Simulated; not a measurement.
# Work function of Fe(111): what the settings cost and change, part 2 of 3

How thick a slab and how much vacuum does the work function of Fe(111) need?

Plane-wave DFT, PBE, built-in PAW.

So far, work function, upper face (eV): step 2 (slab, setting 1 layer) 4.18; step 3 (slab, 2 atoms) 3.80.

**4. Slab, 3 atoms**

System of this step: Fe(111). The cell holds 3 atoms: 3 Fe. Cell: a = 4.059 Å, b = 4.059 Å, c = 19.657 Å, α = 90.0°, β = 90.0°, γ = 60.0°. Vacuum lies along c.

input.yaml

```yaml
crystal:
  lattice:
    - [4.058792924, 0.0, 0.0]
    - [2.029396462, 3.5150177809, 0.0]
    - [0.0, 0.0, 19.6569952726]
  atoms:
    - { symbol: Fe, position: [0.3333333333, 0.3333333333, 0.4578522747], spin: 2.5 }
    - { symbol: Fe, position: [0.6666666667, 0.6666666667, 0.5], spin: 2.5 }
    - { symbol: Fe, position: [0.0, 0.0, 0.5421477253], spin: 2.5 }
magnetization:
  spin_polarized: true
kpoints:
  mp_grid: { grid: [12, 12, 1] }
hamiltonian:
  xc: pbe
scf:
  occupations: { method: fermi_dirac, width: 0.1 }
  convergence: { dr2_threshold: 1.0e-09 }
efield:
  axis: 3
  dipole_correction: true
  ramp_position: 0.97
  ramp_width: 0.06
output:
  write_potential: true
  write_density: true
  volumetric_format: npy
```

On the command line:

```bash
$ dft run input.yaml --threads 4 --pin off --max-ram 6144MiB --backend cpu --events-out ev --progress --plain --runs-dir out
```

Numbers of over 12 decimals in the logs are rounded to 6 here.

Output:

```text
[...]
Crystal: 3 atoms, lattice volume = 280.441 Å³
Basis set: ecut = 420 eV, 5501 PW (Γ)
Bands: 34, of which v1, the nominal top of the filled ones, is band 24 counted from 1 (23 counted from 0)
Symmetry: 6 space group operations
k-points: 19 of 144 (time reversal used)
[...]
k-point 1 ↑: bands = [... 20 lower, -3.4235, -3.2755, -2.9953, -2.8950, -2.3774, -2.3086, -2.1737, -2.0163, ... 6 higher]
  k-point 2 ↑: bands = [... 20 lower, -3.4642, -3.3492, -3.0136, -2.7640, -2.4386, -2.3151, -2.2582, -2.0263, ... 6 higher]
  k-point 18 ↓: bands = [... 20 lower, -0.7075, -0.3824, -0.1157, 0.0662, 0.0662, 0.2923, 0.2923, 0.8413, ... 6 higher]
[key lines of the parts left out:]
SCF converged after 15 iterations
Magnetization: 8.7397 μB (28.3698 up, 19.6302 down)
Free energy (F): -13436.572877 eV
Fermi energy:    -1.118778 eV
Dipole field:    D = -0.000000 V/Å  (p = -0.000000 e·Å, saw-weighted, corrected)
Work function:   Φ+ = 3.9794 eV   Φ− = 3.9794 eV
```

Run time: 45 s. Hardware: 4 threads of Arm Neoverse N1, shared host; peak memory 0.77 GiB; 1.9 min of CPU time.

The work function is 3.979 eV, +0.180 eV from the run “2 layers”, at 1.8 times its CPU time.

**5. Slab, 4 atoms**

System of this step: Fe(111). The cell holds 4 atoms: 4 Fe. Its edges and angles: a = 4.059 Å, b = 4.059 Å, c = 20.485 Å, α = 90.0°, β = 90.0°, γ = 60.0°. Vacuum lies along c.

input.yaml, the sections that differ from step 4:

```yaml
crystal:
  lattice:
    - [4.058792924, 0.0, 0.0]
    - [2.029396462, 3.5150177809, 0.0]
    - [0.0, 0.0, 20.4854929089]
  atoms:
    - { symbol: Fe, position: [0.0, 0.0, 0.4393352916], spin: 2.5 }
    - { symbol: Fe, position: [0.3333333333, 0.3333333333, 0.4797784305], spin: 2.5 }
    - { symbol: Fe, position: [0.6666666667, 0.6666666667, 0.5202215695], spin: 2.5 }
    - { symbol: Fe, position: [0.0, 0.0, 0.5606647084], spin: 2.5 }
# magnetization, kpoints, hamiltonian, scf, efield, output: as in step 4
```

Output:

```text
[...]
Crystal: 4 atoms, lattice volume = 292.261 Å³
Basis set: ecut = 420 eV, 5685 PW (Γ)
Bands: 45, of which v1, the nominal top of the filled ones, is band 32 counted from 1 (31 counted from 0)
Symmetry: 6 space group operations
k-points: 19 of 144 (time reversal used)
[...]
k-point 1 ↑: bands = [... 28 lower, -2.3444, -2.1853, -2.1007, -1.7654, -1.7550, -1.6256, -1.4348, -1.3831, ... 9 higher]
  k-point 2 ↑: bands = [... 28 lower, -2.2818, -2.2168, -1.9990, -1.7621, -1.7171, -1.5988, -1.4664, -1.2737, ... 9 higher]
  k-point 18 ↓: bands = [... 28 lower, 0.4900, 0.4900, 0.9059, 1.0235, 1.0235, 1.0882, 1.3983, 1.3983, ... 9 higher]
[key lines of the parts left out:]
SCF converged after 16 iterations
Magnetization: 11.4718 μB (37.7359 up, 26.2641 down)
Free energy (F): -17917.089122 eV
Fermi energy:    -0.271692 eV
Dipole field:    D = -0.000001 V/Å  (p = -0.000002 e·Å, saw-weighted, corrected)
Work function:   Φ+ = 3.8806 eV   Φ− = 3.8805 eV
```

It took 67 s on 4 threads; peak memory 0.94 GiB.

The work function is 3.881 eV, -0.099 eV from the run “3 layers”, at 1.5 times its CPU time.

**6. Run, 5 atoms**

System of this step: Fe(111). The cell holds 5 atoms: 5 Fe. Its edges and angles: a = 4.059 Å, b = 4.059 Å, c = 21.314 Å, α = 90.0°, β = 90.0°, γ = 60.0°. Vacuum lies along c.

input.yaml, the sections that differ from step 5:

```yaml
crystal:
  lattice:
    - [4.058792924, 0.0, 0.0]
    - [2.029396462, 3.5150177809, 0.0]
    - [0.0, 0.0, 21.3139905451]
  atoms:
    - { symbol: Fe, position: [0.6666666667, 0.6666666667, 0.4222578583], spin: 2.5 }
    - { symbol: Fe, position: [0.0, 0.0, 0.4611289292], spin: 2.5 }
    - { symbol: Fe, position: [0.3333333333, 0.3333333333, 0.5], spin: 2.5 }
    - { symbol: Fe, position: [0.6666666667, 0.6666666667, 0.5388710708], spin: 2.5 }
    - { symbol: Fe, position: [0.0, 0.0, 0.5777421417], spin: 2.5 }
# magnetization, kpoints, hamiltonian, scf, efield, output: as in step 5
```

Output:

```text
[...]
Crystal: 5 atoms, lattice volume = 304.081 Å³
Basis set: ecut = 420 eV, 5951 PW (Γ)
Bands: 56, of which v1, the nominal top of the filled ones, is band 40 counted from 1 (39 counted from 0)
Symmetry: 6 space group operations
k-points: 19 of 144 (time reversal used)
[...]
k-point 1 ↑: bands = [... 36 lower, -1.1977, -1.1044, -1.0480, -0.9124, -0.8909, -0.7379, -0.6970, -0.4838, ... 12 higher]
  k-point 2 ↑: bands = [... 36 lower, -1.2519, -1.1307, -0.9431, -0.8507, -0.8358, -0.8005, -0.6594, -0.5071, ... 12 higher]
  k-point 18 ↓: bands = [... 36 lower, 1.4291, 1.4291, 1.7529, 1.7529, 1.7788, 2.0742, 2.0831, 2.0831, ... 12 higher]
[key lines of the parts left out:]
SCF converged after 16 iterations
Magnetization: 13.8424 μB (46.9212 up, 33.0788 down)
Free energy (F): -22397.621841 eV
Fermi energy:    0.494572 eV
Dipole field:    D = -0.000000 V/Å  (p = -0.000000 e·Å, saw-weighted, corrected)
Work function:   Φ+ = 3.7899 eV   Φ− = 3.7899 eV
```

Elapsed: 85 s, on 4 threads; peak memory 1.1 GiB; 4 min of CPU time.

The work function is 3.790 eV, -0.091 eV from the run “4 layers”, at 1.4 times its CPU time.

**7. Slab, 6 atoms**

System of this step: Fe(111). The cell holds 6 atoms: 6 Fe. Cell: a = 4.059 Å, b = 4.059 Å, c = 22.142 Å, α = 90.0°, β = 90.0°, γ = 60.0°. Vacuum lies along c.

input.yaml, the sections that differ from step 6:

```yaml
crystal:
  lattice:
    - [4.058792924, 0.0, 0.0]
    - [2.029396462, 3.5150177809, 0.0]
    - [0.0, 0.0, 22.1424881814]
  atoms:
    - { symbol: Fe, position: [0.3333333333, 0.3333333333, 0.4064583856], spin: 2.5 }
    - { symbol: Fe, position: [0.6666666667, 0.6666666667, 0.4438750314], spin: 2.5 }
    - { symbol: Fe, position: [0.0, 0.0, 0.4812916771], spin: 2.5 }
    - { symbol: Fe, position: [0.3333333333, 0.3333333333, 0.5187083229], spin: 2.5 }
    - { symbol: Fe, position: [0.6666666667, 0.6666666667, 0.5561249686], spin: 2.5 }
    - { symbol: Fe, position: [0.0, 0.0, 0.5935416144], spin: 2.5 }
# magnetization, kpoints, hamiltonian, scf, efield, output: as in step 6
```

Output:

```text
[...]
Crystal: 6 atoms, lattice volume = 315.901 Å³
Basis set: ecut = 420 eV, 6195 PW (Γ)
Bands: 67, of which v1, the nominal top of the filled ones, is band 48 counted from 1 (47 counted from 0)
Symmetry: 6 space group operations
k-points: 19 of 144 (time reversal used)
[...]
k-point 1 ↑: bands = [... 44 lower, -0.5705, -0.4425, -0.3750, -0.1968, -0.1620, -0.0578, 0.0177, 0.0335, ... 15 higher]
  k-point 2 ↑: bands = [... 44 lower, -0.5924, -0.3603, -0.2989, -0.2918, -0.1684, -0.0694, 0.0008, 0.0623, ... 15 higher]
  k-point 18 ↓: bands = [... 44 lower, 2.0427, 2.0427, 2.3720, 2.3720, 2.4948, 2.4948, 2.5514, 2.7901, ... 15 higher]
[key lines of the parts left out:]
SCF converged after 16 iterations
Magnetization: 16.5388 μB (56.2694 up, 39.7306 down)
Free energy (F): -26877.969931 eV
Fermi energy:    1.098350 eV
Dipole field:    D = -0.000001 V/Å  (p = -0.000003 e·Å, saw-weighted, corrected)
Work function:   Φ+ = 3.8630 eV   Φ− = 3.8629 eV
```

Elapsed: 100 s, on 4 threads; peak memory 1.3 GiB; 5.1 min of CPU time.

The work function is 3.863 eV, +0.073 eV from the run “5 layers”, at 1.3 times its CPU time.

**8. Slab, 8 atoms**

System of this step: Fe(111). The cell holds 8 atoms: 8 Fe. Its edges and angles: a = 4.059 Å, b = 4.059 Å, c = 23.799 Å, α = 90.0°, β = 90.0°, γ = 60.0°. Vacuum lies along c.

input.yaml, the sections that differ from step 7:

```yaml
crystal:
  lattice:
    - [4.058792924, 0.0, 0.0]
    - [2.029396462, 3.5150177809, 0.0]
    - [0.0, 0.0, 23.799483454]
  atoms:
    - { symbol: Fe, position: [0.6666666667, 0.6666666667, 0.3781594679], spin: 2.5 }
    - { symbol: Fe, position: [0.0, 0.0, 0.4129710485], spin: 2.5 }
    - { symbol: Fe, position: [0.3333333333, 0.3333333333, 0.4477826291], spin: 2.5 }
    - { symbol: Fe, position: [0.6666666667, 0.6666666667, 0.4825942097], spin: 2.5 }
    - { symbol: Fe, position: [0.0, 0.0, 0.5174057903], spin: 2.5 }
    - { symbol: Fe, position: [0.3333333333, 0.3333333333, 0.5522173709], spin: 2.5 }
    - { symbol: Fe, position: [0.6666666667, 0.6666666667, 0.5870289515], spin: 2.5 }
    - { symbol: Fe, position: [0.0, 0.0, 0.6218405321], spin: 2.5 }
# magnetization, kpoints, hamiltonian, scf, efield, output: as in step 7
```

Output:

```text
[...]
Crystal: 8 atoms, lattice volume = 339.541 Å³
Basis set: ecut = 420 eV, 6643 PW (Γ)
Bands: 89, of which v1, the nominal top of the filled ones, is band 64 counted from 1 (63 counted from 0)
Symmetry: 6 space group operations
k-points: 19 of 144 (time reversal used)
[...]
k-point 1 ↑: bands = [... 60 lower, 0.6568, 0.9871, 1.0225, 1.0980, 1.1243, 1.2587, 1.2666, 1.2783, ... 21 higher]
  k-point 2 ↑: bands = [... 60 lower, 0.7206, 0.8734, 1.0022, 1.0718, 1.1588, 1.1677, 1.2345, 1.2663, ... 21 higher]
  k-point 18 ↓: bands = [... 60 lower, 3.3883, 3.3883, 3.4462, 3.5846, 3.5846, 3.7556, 3.7816, 3.7816, ... 21 higher]
[key lines of the parts left out:]
SCF converged after 17 iterations
Magnetization: 21.2572 μB (74.6286 up, 53.3714 down)
Free energy (F): -35838.918497 eV
Fermi energy:    2.251717 eV
Dipole field:    D = 0.000002 V/Å  (p = 0.000003 e·Å, saw-weighted, corrected)
Work function:   Φ+ = 3.8586 eV   Φ− = 3.8587 eV
```

The job ended after 2.6 min (4 threads; peak memory 1.7 GiB; 8.6 min of CPU time).

The work function is 3.859 eV, -0.004 eV from the run “6 layers”, at 1.7 times its CPU time.

**9. Slab, 10 atoms**

System of this step: Fe(111). The cell holds 10 atoms: 10 Fe. Cell: a = 4.059 Å, b = 4.059 Å, c = 25.456 Å, α = 90.0°, β = 90.0°, γ = 60.0°. Vacuum lies along c.

input.yaml, the sections that differ from step 8:

```yaml
crystal:
  lattice:
    - [4.058792924, 0.0, 0.0]
    - [2.029396462, 3.5150177809, 0.0]
    - [0.0, 0.0, 25.4564787266]
  atoms:
    - { symbol: Fe, position: [0.0, 0.0, 0.3535445769], spin: 2.5 }
    - { symbol: Fe, position: [0.3333333333, 0.3333333333, 0.3860902265], spin: 2.5 }
    - { symbol: Fe, position: [0.6666666667, 0.6666666667, 0.418635876], spin: 2.5 }
    - { symbol: Fe, position: [0.0, 0.0, 0.4511815256], spin: 2.5 }
    - { symbol: Fe, position: [0.3333333333, 0.3333333333, 0.4837271752], spin: 2.5 }
    - { symbol: Fe, position: [0.6666666667, 0.6666666667, 0.5162728248], spin: 2.5 }
    - { symbol: Fe, position: [0.0, 0.0, 0.5488184744], spin: 2.5 }
    - { symbol: Fe, position: [0.3333333333, 0.3333333333, 0.581364124], spin: 2.5 }
    - { symbol: Fe, position: [0.6666666667, 0.6666666667, 0.6139097735], spin: 2.5 }
    - { symbol: Fe, position: [0.0, 0.0, 0.6464554231], spin: 2.5 }
# magnetization, kpoints, hamiltonian, scf, efield, output: as in step 8
```

Output:

```text
[...]
Crystal: 10 atoms, lattice volume = 363.181 Å³
Basis set: ecut = 420 eV, 7069 PW (Γ)
Bands: 111, of which v1, the nominal top of the filled ones, is band 80 counted from 1 (79 counted from 0)
Symmetry: 6 space group operations
k-points: 19 of 144 (time reversal used)
[...]
k-point 1 ↑: bands = [... 76 lower, 2.0203, 2.0520, 2.1045, 2.1372, 2.2116, 2.2380, 2.3317, 2.3399, ... 27 higher]
  k-point 2 ↑: bands = [... 76 lower, 2.0148, 2.0522, 2.0705, 2.1494, 2.2081, 2.2521, 2.2702, 2.3191, ... 27 higher]
  k-point 18 ↓: bands = [... 76 lower, 4.4107, 4.4857, 4.5523, 4.5874, 4.6551, 4.6551, 4.7964, 4.7964, ... 27 higher]
[key lines of the parts left out:]
SCF converged after 17 iterations
Magnetization: 25.7363 μB (92.8681 up, 67.1319 down)
Free energy (F): -44799.912148 eV
Fermi energy:    3.265881 eV
Dipole field:    D = -0.000003 V/Å  (p = -0.000007 e·Å, saw-weighted, corrected)
Work function:   Φ+ = 3.8366 eV   Φ− = 3.8366 eV
```

The job ended after 4.1 min (4 threads; peak memory 2.1 GiB).

The work function is 3.837 eV, -0.022 eV from the run “8 layers”, at 1.5 times its CPU time.

**10. Run, 13 atoms**

System of this step: Fe(111). The cell holds 13 atoms: 13 Fe. Cell: a = 4.059 Å, b = 4.059 Å, c = 27.942 Å, α = 90.0°, β = 90.0°, γ = 60.0°. Vacuum lies along c.

input.yaml, the sections that differ from step 9:

```yaml
crystal:
  lattice:
    - [4.058792924, 0.0, 0.0]
    - [2.029396462, 3.5150177809, 0.0]
    - [0.0, 0.0, 27.9419716354]
  atoms:
    - { symbol: Fe, position: [0.0, 0.0, 0.3220960968], spin: 2.5 }
    - { symbol: Fe, position: [0.3333333333, 0.3333333333, 0.3517467473], spin: 2.5 }
    - { symbol: Fe, position: [0.6666666667, 0.6666666667, 0.3813973979], spin: 2.5 }
    - { symbol: Fe, position: [0.0, 0.0, 0.4110480484], spin: 2.5 }
    - { symbol: Fe, position: [0.3333333333, 0.3333333333, 0.4406986989], spin: 2.5 }
    - { symbol: Fe, position: [0.6666666667, 0.6666666667, 0.4703493495], spin: 2.5 }
    - { symbol: Fe, position: [0.0, 0.0, 0.5], spin: 2.5 }
    - { symbol: Fe, position: [0.3333333333, 0.3333333333, 0.5296506505], spin: 2.5 }
    - { symbol: Fe, position: [0.6666666667, 0.6666666667, 0.5593013011], spin: 2.5 }
    - { symbol: Fe, position: [0.0, 0.0, 0.5889519516], spin: 2.5 }
    - { symbol: Fe, position: [0.3333333333, 0.3333333333, 0.6186026021], spin: 2.5 }
    - { symbol: Fe, position: [0.6666666667, 0.6666666667, 0.6482532527], spin: 2.5 }
    - { symbol: Fe, position: [0.0, 0.0, 0.6779039032], spin: 2.5 }
# magnetization, kpoints, hamiltonian, scf, efield, output: as in step 9
```

Output:

```text
[...]
Crystal: 13 atoms, lattice volume = 398.641 Å³
Basis set: ecut = 420 eV, 7785 PW (Γ)
Bands: 145, of which v1, the nominal top of the filled ones, is band 104 counted from 1 (103 counted from 0)
Symmetry: 6 space group operations
k-points: 19 of 144 (time reversal used)
[...]
k-point 1 ↑: bands = [... 100 lower, 3.3952, 3.4605, 3.4914, 3.5249, 3.5467, 3.6072, 3.6135, 3.6483, ... 37 higher]
  k-point 2 ↑: bands = [... 100 lower, 3.3894, 3.4386, 3.5075, 3.5257, 3.5337, 3.5555, 3.5582, 3.5976, ... 37 higher]
  k-point 18 ↓: bands = [... 100 lower, 5.7027, 5.7693, 5.8340, 5.9262, 5.9476, 5.9476, 6.0710, 6.0710, ... 37 higher]
[key lines of the parts left out:]
SCF converged after 18 iterations
Magnetization: 32.1851 μB (120.0926 up, 87.9074 down)
Free energy (F): -58241.367616 eV
Fermi energy:    4.550140 eV
Dipole field:    D = -0.000004 V/Å  (p = -0.000009 e·Å, saw-weighted, corrected)
Work function:   Φ+ = 3.8204 eV   Φ− = 3.8202 eV
```

The job ended after 6.5 min (4 threads; peak memory 2.8 GiB).

The work function is 3.820 eV, -0.016 eV from the run “10 layers”, at 1.7 times its CPU time.

**11. Run, 11 atoms**

System of this step: Fe(111). The cell holds 11 atoms: 11 Fe. Its edges and angles: a = 4.059 Å, b = 4.059 Å, c = 18.285 Å, α = 90.0°, β = 90.0°, γ = 60.0°. Vacuum lies along c.

input.yaml, the sections that differ from step 10:

```yaml
crystal:
  lattice:
    - [4.058792924, 0.0, 0.0]
    - [2.029396462, 3.5150177809, 0.0]
    - [0.0, 0.0, 18.2849763629]
  atoms:
    - { symbol: Fe, position: [0.6666666667, 0.6666666667, 0.2734485351], spin: 2.5 }
    - { symbol: Fe, position: [0.0, 0.0, 0.318758828], spin: 2.5 }
    - { symbol: Fe, position: [0.3333333333, 0.3333333333, 0.364069121], spin: 2.5 }
    - { symbol: Fe, position: [0.6666666667, 0.6666666667, 0.409379414], spin: 2.5 }
    - { symbol: Fe, position: [0.0, 0.0, 0.454689707], spin: 2.5 }
    - { symbol: Fe, position: [0.3333333333, 0.3333333333, 0.5], spin: 2.5 }
    - { symbol: Fe, position: [0.6666666667, 0.6666666667, 0.545310293], spin: 2.5 }
    - { symbol: Fe, position: [0.0, 0.0, 0.590620586], spin: 2.5 }
    - { symbol: Fe, position: [0.3333333333, 0.3333333333, 0.635930879], spin: 2.5 }
    - { symbol: Fe, position: [0.6666666667, 0.6666666667, 0.681241172], spin: 2.5 }
    - { symbol: Fe, position: [0.0, 0.0, 0.7265514649], spin: 2.5 }
# magnetization, kpoints, hamiltonian, scf, efield, output: as in step 10
```

Output:

```text
[...]
Crystal: 11 atoms, lattice volume = 260.867 Å³
Basis set: ecut = 420 eV, 5137 PW (Γ)
Bands: 123, of which v1, the nominal top of the filled ones, is band 88 counted from 1 (87 counted from 0)
Symmetry: 6 space group operations
k-points: 19 of 144 (time reversal used)
[...]
k-point 1 ↑: bands = [... 84 lower, 5.7898, 5.8402, 5.8699, 5.9393, 5.9688, 6.0431, 6.0586, 6.1007, ... 31 higher]
  k-point 2 ↑: bands = [... 84 lower, 5.7677, 5.7711, 5.8765, 5.9358, 5.9751, 6.0124, 6.0392, 6.0405, ... 31 higher]
  k-point 18 ↓: bands = [... 84 lower, 8.2448, 8.2448, 8.2573, 8.3294, 8.3294, 8.5097, 8.5407, 8.5407, ... 31 higher]
[key lines of the parts left out:]
SCF converged after 17 iterations
Magnetization: 27.9974 μB (101.9987 up, 74.0013 down)
Free energy (F): -49280.399433 eV
Fermi energy:    7.007925 eV
Dipole field:    D = -0.000003 V/Å  (p = -0.000004 e·Å, saw-weighted, corrected)
Work function:   Φ+ = 3.8646 eV (in doubt: plateau slope 1.5e-2 eV/Å)   Φ− = 3.8653 eV (in doubt: plateau slope 1.1e-2 eV/Å)
```

The job ended after 3.3 min (4 threads; peak memory 1.7 GiB).

The work function is 3.865 eV. The program marks this work function as in doubt.

**12. Slab, 11 atoms**

The cell differs from the one that the last finished run ended in (c 18.285 → 22.285 Å).

input.yaml, the sections that differ from step 11:

```yaml
crystal:
  lattice:
    - [4.058792924, 0.0, 0.0]
    - [2.029396462, 3.5150177809, 0.0]
    - [0.0, 0.0, 22.2849763629]
  atoms:
    - { symbol: Fe, position: [0.6666666667, 0.6666666667, 0.314112965], spin: 2.5 }
    - { symbol: Fe, position: [0.0, 0.0, 0.351290372], spin: 2.5 }
    - { symbol: Fe, position: [0.3333333333, 0.3333333333, 0.388467779], spin: 2.5 }
    - { symbol: Fe, position: [0.6666666667, 0.6666666667, 0.425645186], spin: 2.5 }
    - { symbol: Fe, position: [0.0, 0.0, 0.462822593], spin: 2.5 }
    - { symbol: Fe, position: [0.3333333333, 0.3333333333, 0.5], spin: 2.5 }
    - { symbol: Fe, position: [0.6666666667, 0.6666666667, 0.537177407], spin: 2.5 }
    - { symbol: Fe, position: [0.0, 0.0, 0.574354814], spin: 2.5 }
    - { symbol: Fe, position: [0.3333333333, 0.3333333333, 0.611532221], spin: 2.5 }
    - { symbol: Fe, position: [0.6666666667, 0.6666666667, 0.648709628], spin: 2.5 }
    - { symbol: Fe, position: [0.0, 0.0, 0.685887035], spin: 2.5 }
# magnetization, kpoints, hamiltonian, scf, efield, output: as in step 11
```

Output:

```text
[...]
Crystal: 11 atoms, lattice volume = 317.934 Å³
Basis set: ecut = 420 eV, 6231 PW (Γ)
Bands: 123, of which v1, the nominal top of the filled ones, is band 88 counted from 1 (87 counted from 0)
Symmetry: 6 space group operations
k-points: 19 of 144 (time reversal used)
[...]
k-point 1 ↑: bands = [... 84 lower, 3.8363, 3.8867, 3.9164, 3.9858, 4.0153, 4.0897, 4.1052, 4.1472, ... 31 higher]
  k-point 2 ↑: bands = [... 84 lower, 3.8143, 3.8176, 3.9230, 3.9823, 4.0217, 4.0590, 4.0858, 4.0870, ... 31 higher]
  k-point 18 ↓: bands = [... 84 lower, 6.2914, 6.2914, 6.3038, 6.3760, 6.3760, 6.5563, 6.5872, 6.5872, ... 31 higher]
[key lines of the parts left out:]
SCF converged after 17 iterations
Magnetization: 27.9982 μB (101.9991 up, 74.0009 down)
Free energy (F): -49280.399712 eV
Fermi energy:    5.054463 eV
Dipole field:    D = 0.000000 V/Å  (p = 0.000000 e·Å, saw-weighted, corrected)
Work function:   Φ+ = 3.8707 eV   Φ− = 3.8707 eV
```

Wall time 3.8 min (4 threads); peak memory 2 GiB.

The work function is 3.871 eV, +0.006 eV from the run “11 layer, 10 Å of vacuum”, at 1.2 times its CPU time.

(Continued in part 3 of 3.)

[Logs are printed without paths, hosts, clocks, repeated set-up lines and the standing remarks that a program may print on its own settings, such as how far it seeks lower states.]

[Hosts, paths, dates, database ids (printed as entryN), source tags and the programs' standing remarks are cut or masked in the printed files.]

[Maps of the electrostatic potential energy from the program leave out the sawtooth potential of an applied field or a dipole correction, so their vacuum need not be flat; planar profiles and work functions include it.]
